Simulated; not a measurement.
# Calculated records

## Stack of 1T-CaBr2 under Bi2Te2S quintuple layer, shifted by a third of the diagonal in a perpendicular field

The cell holds 8 atoms: 2 Br, 1 Ca, 2 Te, 2 Bi and 1 S. Cell: a = 4.226 Å, b = 4.226 Å, c = 31.352 Å, α = 90.0°, β = 90.0°, γ = 120.0°. Regions: layer 1: 1T-CaBr2, 3 atoms (2 Br and 1 Ca); layer 2: Bi2Te2S quintuple layer, 5 atoms (2 Te, 2 Bi and 1 S). Vacuum lies along c.

```xyz
8
Lattice="4.2258 0.0000 0.0000 -2.1129 3.6597 0.0000 0.0000 0.0000 31.3521" Properties=species:S:1:pos:R:3
Br    2.1129    1.2199    9.0000
Ca    0.0000    0.0000   10.5720
Br    0.0000    2.4398   12.1350
Te    2.1129    1.2199   15.2944
Bi    0.0000    0.0000   17.0888
S     0.0000    2.4398   18.8205
Bi    2.1129    1.2199   20.5532
Te    0.0000    0.0000   22.3521
```

- method: plane-wave DFT, PBE-D3(BJ), built-in PAW (and 3 further levels or steps)
- program: unnamed code
- settings of one run: cutoff 420 eV, 12×12×1 k-mesh, smearing width 0.02585 eV, 2 layers, PAW set soft 2
- cost: 13 runs, 25 min in all on 4 threads of Arm Neoverse V1, shared host (the runs of this entry)
- notes: The program’s warnings: xc potential rough in thin density. Semilocal functionals give gaps that are too small, and excitons are not included. The field series itself is without spin-orbit coupling.
- gap without field: 1.000 eV
- ionisation energy, upper face: 5.40 eV
- electron affinity, upper face: 4.40 eV
- step between the vacuum levels: 0.106 eV
- equivalent conductor thickness, atoms held: 13.6 Å
- equivalent conductor thickness, atoms relaxed: 14.2 Å

The induced dipole equals that of a perfect conductor 13.59 Å thick, while the outer atoms lie 13.35 Å apart; an out-of-plane ε follows only once a thickness t is chosen, by 1 − 1/ε = 13.59 Å / t. The two faces differ: the vacuum level above lies 0.11 eV higher than the one below.

[Logs are printed without paths, hosts, clocks, repeated set-up lines and the standing remarks that a program may print on its own settings, such as how far it seeks lower states.]

[Hosts, paths, dates, database ids (printed as entryN), source tags and the programs' standing remarks are cut or masked in the printed files.]

[Maps of the electrostatic potential energy from the program leave out the sawtooth potential of an applied field or a dipole correction, so their vacuum need not be flat; planar profiles and work functions include it.]
